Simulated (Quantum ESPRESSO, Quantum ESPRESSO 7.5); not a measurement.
# Hf(0001), 4 layers: parallel layout and speed

Which layout of ranks, pools and threads suits Hf(0001), 4 layers? The physics should not care; the clock does.

Main program and level: Quantum ESPRESSO 7.5; plane-wave DFT, PBE, PseudoDojo norm-conserving pseudopotentials.

## (1) Set-up

The cell holds 4 atoms: 4 Hf. Cell: a = 3.200 Å, b = 3.200 Å, c = 23.594 Å, α = 90.0°, β = 90.0°, γ = 60.0°. It derives from Hf. Vacuum lies along c.

## (2) Ground state: 4 ranks, 4 pools, 1 thread a rank

The first run is the reference of the series.

File c0.in:

```
&control
  prefix = 'c0'
  outdir = './out'
  pseudo_dir = './pseudo'
  calculation = 'scf'
  tprnfor = .true.
/
&system
  ibrav = 0
  nat = 4
  ntyp = 1
  ecutwfc = 50
  ecutrho = 200
  occupations = 'smearing'
  smearing = 'mv'
  degauss = 0.02
  assume_isolated = 'esm'
  esm_bc = 'bc1'
/
&electrons
  conv_thr = 1e-07
  mixing_beta = 0.4
  electron_maxstep = 120
  mixing_mode = 'local-TF'
/
ATOMIC_SPECIES
  Hf  178.4900  Hf.dojo-sr-pbe-0.4.1-standard.upf
CELL_PARAMETERS angstrom
  3.20000000000000 0.00000000000000 0.00000000000000
  1.60000000000000 2.77128129211020 0.00000000000000
  0.00000000000000 0.00000000000000 23.59360000000000
ATOMIC_POSITIONS crystal
  Hf  0.666666666700 0.666666666700 -0.160924996609
  Hf  0.000000000000 0.000000000000 -0.053641665536
  Hf  0.666666666700 0.666666666700 0.053641665536
  Hf  0.000000000000 0.000000000000 0.160924996609
K_POINTS automatic
  12 12 1 0 0 0
```

The run is started by

```console
> OMP_NUM_THREADS=1 mpirun -n 4 pw.x -nk 4 -in c0.in > c0.out
```

What it wrote:

```text
Program PWSCF v.7.5 starts
[citation notice left out]

     Parallel version (MPI & OpenMP), running on       4 processor cores
     Number of MPI processes:                 4
     Threads/MPI process:                     1

     MPI processes distributed on     1 nodes
[...]
Current dimensions of program PWSCF are:
     Max number of different atomic species (ntypx) = 10
     Max number of k-points (npk) =  40000
     Max angular momentum in pseudopotentials (lmaxx) =  4
     Message from routine setup:
     using ibrav=0 with symmetry is DISCOURAGED, use correct ibrav instead

     K-points division:     npool     =       4
     Subspace diagonalization in iterative solution of the eigenvalue problem:
     a serial algorithm will be used

     G-vector sticks info
     --------------------
     sticks:   dense  smooth     PW     G-vecs:    dense   smooth      PW
     Sum         499     499    151                67491    67491   11553

     Using Slab Decomposition

     bravais-lattice index     =            0
     lattice parameter (alat)  =       6.0471  a.u.
     unit-cell volume          =    1411.9568 (a.u.)^3
     number of atoms/cell      =            4
     number of atomic types    =            1
     number of electrons       =        48.00
     number of Kohn-Sham states=           29
     kinetic-energy cutoff     =      50.0000  Ry
     charge density cutoff     =     200.0000  Ry
     scf convergence threshold =      1.0E-07
     mixing beta               =       0.4000
     number of iterations used =            8  local-TF  mixing
     Exchange-correlation= PBE
                           (   1   4   3   4   0   0   0)

     Effective Screening Medium Method
     =================================
     Boundary Conditions: Vacuum-Slab-Vacuum
     total charge in unit cell        =   0.0000
     grid points for fit at edges     =        4

     celldm(1)=   6.047124  celldm(2)=   0.000000  celldm(3)=   0.000000
     celldm(4)=   0.000000  celldm(5)=   0.000000  celldm(6)=   0.000000

     crystal axes: (cart. coord. in units of alat)
               a(1) = (   1.000000   0.000000   0.000000 )
               a(2) = (   0.500000   0.866025   0.000000 )
               a(3) = (   0.000000   0.000000   7.373000 )

     reciprocal axes: (cart. coord. in units 2 pi/alat)
               b(1) = (  1.000000 -0.577350  0.000000 )
               b(2) = (  0.000000  1.154701  0.000000 )
               b(3) = (  0.000000  0.000000  0.135630 )

     PseudoPot. # 1 for Hf read from file:
     ./pseudo/Hf.dojo-sr-pbe-0.4.1-standard.upf
     Pseudo is Norm-conserving + core correction, Zval = 12.0
     Generated using ONCVPSP code by D. R. Hamann
     Using radial grid of 1656 points,  8 beta functions with:
                l(1) =   0
                l(2) =   0
                l(3) =   1
                l(4) =   1
                l(5) =   2
                l(6) =   2
                l(7) =   3
                l(8) =   3

     atomic species   valence    mass     pseudopotential
     Hf               12.00   178.49000     Hf( 1.00)

     12 Sym. Ops., with inversion, found ( 6 have fractional translation)

   Cartesian axes

     site n.     atom                  positions (alat units)
         1        Hf     tau(   1) = (   1.0000000   0.5773503  -1.1865000  )
         2        Hf     tau(   2) = (   0.0000000   0.0000000  -0.3955000  )
         3        Hf     tau(   3) = (   1.0000000   0.5773503   0.3955000  )
         4        Hf     tau(   4) = (   0.0000000   0.0000000   1.1865000  )

     number of k points=    19  Marzari-Vanderbilt smearing, width (Ry)=  0.0200
                       cart. coord. in units 2pi/alat
        k(    1) = (   0.0000000   0.0000000   0.0000000), wk =   0.0138889
        k(    2) = (   0.0000000   0.0962250   0.0000000), wk =   0.0833333
        k(    3) = (   0.0000000   0.1924501   0.0000000), wk =   0.0833333
        k(    4) = (   0.0000000   0.2886751   0.0000000), wk =   0.0833333
        k(    5) = (   0.0000000   0.3849002   0.0000000), wk =   0.0833333
        k(    6) = (   0.0000000   0.4811252   0.0000000), wk =   0.0833333
        k(    7) = (   0.0000000  -0.5773503   0.0000000), wk =   0.0416667
        k(    8) = (   0.0833333   0.1443376   0.0000000), wk =   0.0833333
        k(    9) = (   0.0833333   0.2405626   0.0000000), wk =   0.1666667
        k(   10) = (   0.0833333   0.3367877   0.0000000), wk =   0.1666667
[...]
k(   19) = (   0.3333333  -0.5773503   0.0000000), wk =   0.0277778

     Dense  grid:    67491 G-vectors     FFT dimensions: (  27,  27, 216)

     Estimated max dynamical RAM per process >     109.45 MB

     Estimated total dynamical RAM >     388.39 MB

     Initial potential from superposition of free atoms

     starting charge      47.9926, renormalised to      48.0000

     negative rho (up, down):  1.014E-05 0.000E+00
     Starting wfcs are   40 randomized atomic wfcs

     total cpu time spent up to now is        1.1 secs

     per-process dynamical memory:    70.2 Mb

     Self-consistent Calculation

     iteration #  1     ecut=    50.00 Ry     beta= 0.40
     Davidson diagonalization with overlap
     ethr =  1.00E-02,  avg # of iterations =  1.2

     total cpu time spent up to now is        3.1 secs

     total energy              =    -450.94190428 Ry
     estimated scf accuracy    <       1.65312275 Ry

     iteration #  2     ecut=    50.00 Ry     beta= 0.40
[...]
total energy              =    -450.96146094 Ry
     estimated scf accuracy    <       0.50896247 Ry

     iteration #  3     ecut=    50.00 Ry     beta= 0.40
[...]
total energy              =    -451.14413672 Ry
     estimated scf accuracy    <       0.12123713 Ry

     iteration #  4     ecut=    50.00 Ry     beta= 0.40
[...]
c_bands:  2 eigenvalues not converged
[...]
total energy              =    -451.16313316 Ry
     estimated scf accuracy    <       0.18672695 Ry

     iteration #  5     ecut=    50.00 Ry     beta= 0.40
[...]
total energy              =    -451.14544254 Ry
     estimated scf accuracy    <       0.19296612 Ry

     iteration #  6     ecut=    50.00 Ry     beta= 0.40
[...]
total energy              =    -451.14970983 Ry
     estimated scf accuracy    <       0.07454657 Ry

     iteration #  7     ecut=    50.00 Ry     beta= 0.40
[...]
c_bands:  1 eigenvalues not converged
[...]
total energy              =    -451.16420814 Ry
     estimated scf accuracy    <       0.07275923 Ry

     iteration #  8     ecut=    50.00 Ry     beta= 0.40
[...]
total energy              =    -451.16605069 Ry
     estimated scf accuracy    <       0.08668736 Ry

     iteration #  9     ecut=    50.00 Ry     beta= 0.40
[...]
total energy              =    -451.16190805 Ry
     estimated scf accuracy    <       0.08791810 Ry

     iteration # 10     ecut=    50.00 Ry     beta= 0.40
[...]
total energy              =    -451.15613206 Ry
     estimated scf accuracy    <       0.09688545 Ry

     iteration # 11     ecut=    50.00 Ry     beta= 0.40
[...]
total energy              =    -451.15833238 Ry
     estimated scf accuracy    <       0.08854456 Ry

     iteration # 12     ecut=    50.00 Ry     beta= 0.40
[...]
total energy              =    -451.15541838 Ry
     estimated scf accuracy    <       0.08767697 Ry

     iteration # 13     ecut=    50.00 Ry     beta= 0.40
[...]
total energy              =    -451.15835540 Ry
     estimated scf accuracy    <       0.08596359 Ry

     iteration # 14     ecut=    50.00 Ry     beta= 0.40
[...]
total energy              =    -451.16943908 Ry
     estimated scf accuracy    <       0.09559254 Ry

[...]
iteration # 30     ecut=    50.00 Ry     beta= 0.40
[...]
total energy              =    -451.15954604 Ry
     estimated scf accuracy    <       0.00001402 Ry

     iteration # 31     ecut=    50.00 Ry     beta= 0.40
[...]
total energy              =    -451.15953466 Ry
     estimated scf accuracy    <       0.00000744 Ry

     iteration # 32     ecut=    50.00 Ry     beta= 0.40
[...]
total energy              =    -451.15949150 Ry
     estimated scf accuracy    <       0.00002833 Ry

     iteration # 33     ecut=    50.00 Ry     beta= 0.40
[...]
total energy              =    -451.15947355 Ry
     estimated scf accuracy    <       0.00000660 Ry

     iteration # 34     ecut=    50.00 Ry     beta= 0.40
[...]
total energy              =    -451.15945396 Ry
     estimated scf accuracy    <       0.00000102 Ry

     iteration # 35     ecut=    50.00 Ry     beta= 0.40
[...]
c_bands:  2 eigenvalues not converged
[...]
total energy              =    -451.15945167 Ry
     estimated scf accuracy    <       0.00000036 Ry

     iteration # 36     ecut=    50.00 Ry     beta= 0.40
[...]
total energy              =    -451.15945214 Ry
     estimated scf accuracy    <       0.00000022 Ry

     iteration # 37     ecut=    50.00 Ry     beta= 0.40
[...]
End of self-consistent calculation

          k = 0.0000 0.0000 0.0000 (  8393 PWs)   bands (ev):

   -66.6235 -66.6234 -66.1547 -66.1195 -35.4412 -35.3902 -34.9437 -34.9148
   -34.9148 -34.9145 -34.9145 -34.5625 -34.5218 -34.5218 -34.4586 -34.4586
   -11.2490 -10.2518  -9.0453  -8.1792  -4.4677  -4.3477  -3.8624  -3.8308
    -3.2083  -3.2073  -3.1616  -3.1610  -3.1221

          k = 0.0000 0.0962 0.0000 (  8411 PWs)   bands (ev):

   -66.6211 -66.6211 -66.1519 -66.1177 -35.4304 -35.3843 -34.9787 -34.9547
   -34.9238 -34.9235 -34.9156 -34.5876 -34.5347 -34.5324 -34.4932 -34.4654
   -11.0445 -10.0535  -8.8430  -7.9684  -4.5171  -4.4218  -4.0410  -3.9088
    -3.5451  -3.4180  -3.1471  -3.0532  -2.9883

          k = 0.0000 0.1925 0.0000 (  8394 PWs)   bands (ev):

   -66.6147 -66.6147 -66.1440 -66.1129 -35.4008 -35.3686 -35.0780 -35.0607
   -34.9484 -34.9479 -34.9167 -34.6784 -34.5829 -34.5605 -34.5472 -34.4842
   -10.4642  -9.5008  -8.2903  -7.3961  -4.8302  -4.7310  -4.4372  -4.1303
    -3.9313  -3.8237  -3.3386  -2.9923  -2.6746

          k = 0.0000 0.2887 0.0000 (  8416 PWs)   bands (ev):

   -66.6059 -66.6059 -66.1329 -66.1066 -35.3630 -35.3503 -35.2112 -35.1999
   -34.9819 -34.9811 -34.9333 -34.8028 -34.6805 -34.5979 -34.5650 -34.5107
    -9.6113  -8.7345  -7.5948  -6.7272  -5.3121  -5.1380  -4.8599  -4.5379
    -4.3258  -3.8306  -3.4284  -3.2905  -2.6000

          k = 0.0000 0.3849 0.0000 (  8432 PWs)   bands (ev):

   -66.5972 -66.5972 -66.1212 -66.1009 -35.3618 -35.3513 -35.3209 -35.3106
   -35.0151 -35.0140 -34.9829 -34.9170 -34.7315 -34.6343 -34.5899 -34.5377
    -8.6768  -8.0213  -7.1668  -6.5415  -5.7017  -5.4014  -5.1809  -4.4253
    -4.3122  -3.8135  -3.3913  -3.3597  -2.8533

          k = 0.0000 0.4811 0.0000 (  8466 PWs)   bands (ev):

   -66.5907 -66.5907 -66.1119 -66.0975 -35.4465 -35.4367 -35.3316 -35.3048
   -35.0393 -35.0379 -35.0291 -34.9953 -34.7347 -34.6604 -34.6170 -34.5576
    -7.9479  -7.6241  -7.1071  -6.7734  -5.9575  -5.5244  -5.3168  -4.2639
    -4.0176  -3.3912  -3.1816  -3.0657  -3.0605

[...]
the Fermi energy is    -4.3523 ev

!    total energy              =    -451.15944942 Ry
     estimated scf accuracy    <       0.00000001 Ry
     smearing contrib. (-TS)   =      -0.00277871 Ry
     internal energy E=F+TS    =    -451.15667072 Ry

     The total energy is F=E-TS. E is the sum of the following terms:
     one-electron contribution =    5632.51101282 Ry
     hartree contribution      =   -2834.04052361 Ry
     xc contribution           =    -113.75151080 Ry
     ewald contribution        =   -3135.87564913 Ry

     convergence has been achieved in  37 iterations

     Forces acting on atoms (cartesian axes, Ry/au):

     atom    1 type  1   force =     0.00000000    0.00000000    0.02285198
     atom    2 type  1   force =     0.00000000    0.00000000   -0.03375924
     atom    3 type  1   force =     0.00000000    0.00000000    0.03375924
     atom    4 type  1   force =     0.00000000    0.00000000   -0.02285198

     Total force =     0.057652     Total SCF correction =     0.000647

[...]
=------------------------------------------------------------------------------=
   JOB DONE.
=------------------------------------------------------------------------------=
[...]
```

Run time: 100 s. Hardware: 4 MPI ranks of Arm Neoverse V2, shared host; peak memory 0.48 GiB; 6.7 min of CPU time.

Read from the output:

| Property | Result |
| --- | --- |
| free energy | -6138.3370 eV |
| Fermi energy | -4.352 eV |
| vacuum line at the lower end of the cell, over the Fermi level | 4.352 eV |
| vacuum line at the upper end of the cell, over the Fermi level | 4.352 eV |

The potential energy, planar mean oscillates, so the rows of the table below give means over windows of 1 Å about each position, cut where the curve ends. Its maxima inside the range that stand out by 2 % of the span (Å: eV): -2.5: -0.456, 0.0: -0.655, 2.5: -0.456. Its minima: -3.8: -24.2, -1.3: -23.9, 1.3: -23.9, 3.8: -24.2.

Electrostatic potential energy of an electron; zero at the Fermi level. The potential energy, planar mean by z; means over each step:

```
z (Å)  potential energy, planar mean (eV)
  -11                                4.35
  -10                                4.35
   -9                                4.35
   -8                                4.35
   -7                                4.28
   -6                                3.73
   -5                              -0.657
   -4                               -18.8
   -3                               -6.65
   -2                               -7.90
   -1                               -17.6
    0                               -2.31
    1                               -17.6
    2                               -7.90
    3                               -6.65
    4                               -18.8
    5                              -0.657
    6                                3.73
    7                                4.28
    8                                4.35
    9                                4.35
   10                                4.35
   11                                4.35
```

The program's own clock; routines nest. Time by routine:

```
     routine  wall time (s)  calls
       PWSCF          99.44      1
   electrons          97.93      1
     c_bands          77.26     37
     cegterg          63.72    185
       h_psi          52.54   1443
        fftw          43.23  36195
    vloc_psi          39.71   1443
     mix_rho          10.53     37
    sum_band           8.04     37
        ffts           6.52   3185
  add_vuspsi           6.48   1443
      calbec           6.43   1463
h_psi:calbec           6.22   1443
    v_of_rho           1.87     38
```

The vacuum levels are read from the outermost 0.7 Å of the cell on either side.

The run needed 37 iterations to bring the estimated error under 1e-07 Ry; the largest force on any atom, held or free, is 0.87 eV/Å.

Inside the slab this potential holds the local part of the pseudopotentials, which can be repulsive at the nuclei; only its value in the vacuum has a meaning of its own.

## (3) Self-consistent run: 4 ranks, 2 pools, 1 thread a rank

c1.in, as its differences from the input of step 2:

```diff
@@ -1,3 +1,3 @@
 &control
-  prefix = 'c0'
+  prefix = 'c1'
   outdir = './out'
```

The run is started by

```console
> OMP_NUM_THREADS=1 mpirun -n 4 pw.x -nk 2 -in c1.in > c1.out
```

What it wrote:

```text
[banner, memory and clock lines left out]
Program PWSCF v.7.5 starts
[...]
Message from routine setup:
[...]
number of electrons       =        48.00
     number of Kohn-Sham states=           29
     kinetic-energy cutoff     =      50.0000  Ry
     charge density cutoff     =     200.0000  Ry
[...]
number of k points=    19  Marzari-Vanderbilt smearing, width (Ry)=  0.0200
[...]
Dense  grid:    67491 G-vectors     FFT dimensions: (  27,  27, 216)
[...]
negative rho (up, down):  1.014E-05 0.000E+00
     Starting wfcs are   40 randomized atomic wfcs
[...]
estimated scf accuracy    <       1.64906250 Ry
[...]
estimated scf accuracy    <       0.50414311 Ry
[...]
estimated scf accuracy    <       0.12096712 Ry
[...]
estimated scf accuracy    <       0.18848556 Ry
[...]
estimated scf accuracy    <       0.21317602 Ry
[...]
estimated scf accuracy    <       0.07366419 Ry
[...]
estimated scf accuracy    <       0.09932544 Ry
[...]
estimated scf accuracy    <       0.04963737 Ry
[...]
estimated scf accuracy    <       0.04366520 Ry
[...]
estimated scf accuracy    <       0.03994714 Ry
[...]
estimated scf accuracy    <       0.02634139 Ry
[...]
estimated scf accuracy    <       0.01996017 Ry
[...]
estimated scf accuracy    <       0.01964151 Ry
[...]
estimated scf accuracy    <       0.01577291 Ry
[...]
estimated scf accuracy    <       0.04404148 Ry
[...]
estimated scf accuracy    <       0.08381103 Ry
[...]
estimated scf accuracy    <       0.05851419 Ry
[...]
estimated scf accuracy    <       0.03365367 Ry
[...]
negative rho (up, down):  7.141E-04 0.000E+00
[...]
estimated scf accuracy    <       0.02165128 Ry
[...]
negative rho (up, down):  1.006E-03 0.000E+00
[...]
estimated scf accuracy    <       0.02716477 Ry
[...]
negative rho (up, down):  8.949E-05 0.000E+00
[...]
estimated scf accuracy    <       0.03436941 Ry
[...]
estimated scf accuracy    <       0.02356885 Ry
[...]
estimated scf accuracy    <       0.02458355 Ry
[...]
negative rho (up, down):  2.286E-03 0.000E+00
[...]
estimated scf accuracy    <       0.00556576 Ry
[...]
negative rho (up, down):  1.842E-03 0.000E+00
[...]
estimated scf accuracy    <       0.00421683 Ry
[...]
negative rho (up, down):  1.922E-03 0.000E+00
[...]
estimated scf accuracy    <       0.00409494 Ry
[...]
negative rho (up, down):  2.712E-03 0.000E+00
[...]
estimated scf accuracy    <       0.00134712 Ry
[...]
negative rho (up, down):  1.981E-03 0.000E+00
[...]
estimated scf accuracy    <       0.00056463 Ry
[...]
negative rho (up, down):  1.904E-03 0.000E+00
[...]
estimated scf accuracy    <       0.00147226 Ry
[...]
negative rho (up, down):  1.301E-03 0.000E+00
[...]
estimated scf accuracy    <       0.00002663 Ry
[...]
negative rho (up, down):  6.112E-04 0.000E+00
[...]
estimated scf accuracy    <       0.00001470 Ry
[...]
negative rho (up, down):  7.636E-05 0.000E+00
[...]
estimated scf accuracy    <       0.00001155 Ry
[...]
estimated scf accuracy    <       0.00000158 Ry
[...]
negative rho (up, down):  8.298E-05 0.000E+00
[...]
estimated scf accuracy    <       0.00000345 Ry
[...]
negative rho (up, down):  5.950E-05 0.000E+00
[...]
estimated scf accuracy    <       0.00000022 Ry
[...]
negative rho (up, down):  2.398E-05 0.000E+00
[...]
estimated scf accuracy    <       0.00000033 Ry
[...]
the Fermi energy is    -4.3506 ev
!    total energy              =    -451.15944944 Ry
     estimated scf accuracy    <       0.00000005 Ry
     smearing contrib. (-TS)   =      -0.00277966 Ry
     internal energy E=F+TS    =    -451.15666978 Ry
[...]
one-electron contribution =    5632.50104874 Ry
     hartree contribution      =   -2834.03051729 Ry
     xc contribution           =    -113.75155210 Ry
     ewald contribution        =   -3135.87564913 Ry
     convergence has been achieved in  37 iterations
[...]
Total force =     0.057438     Total SCF correction =     0.000985
[...]
```

The job ended after 91 s (4 MPI ranks; peak memory 0.39 GiB).

Read from the output:

```
Fermi energy                                                   : -4.351 eV
vacuum line at the lower end of the cell, over the Fermi level : 4.351 eV
vacuum line at the upper end of the cell, over the Fermi level : 4.351 eV
```

The program's own clock; routines nest. Time by routine:

```
     routine  wall time (s)  calls
       PWSCF          90.69      1
   electrons          89.27      1
     c_bands          74.74     37
     cegterg          64.67    370
       h_psi          54.05   2338
        fftw          46.81  67924
    vloc_psi          42.25   2338
    sum_band           8.59     37
      calbec              6   2378
  add_vuspsi           5.86   2338
h_psi:calbec           5.79   2338
     mix_rho           5.03     37
        ffts           3.08   3141
     cdiaghg           1.56   2328
```

Counted from each run's own zero (the Fermi level), the vacuum level differs from the first run's by -2 meV.

(Continued in part 2 of 3.)

[Logs are printed without paths, hosts, clocks, repeated set-up lines and the standing remarks that a program may print on its own settings, such as how far it seeks lower states.]

[Hosts, paths, dates, database ids (printed as entryN), source tags and the programs' standing remarks are cut or masked in the printed files.]

[Maps of the electrostatic potential energy from the unnamed code leave out the sawtooth potential of an applied field or a dipole correction, so their vacuum need not be flat; planar profiles and work functions include it.]
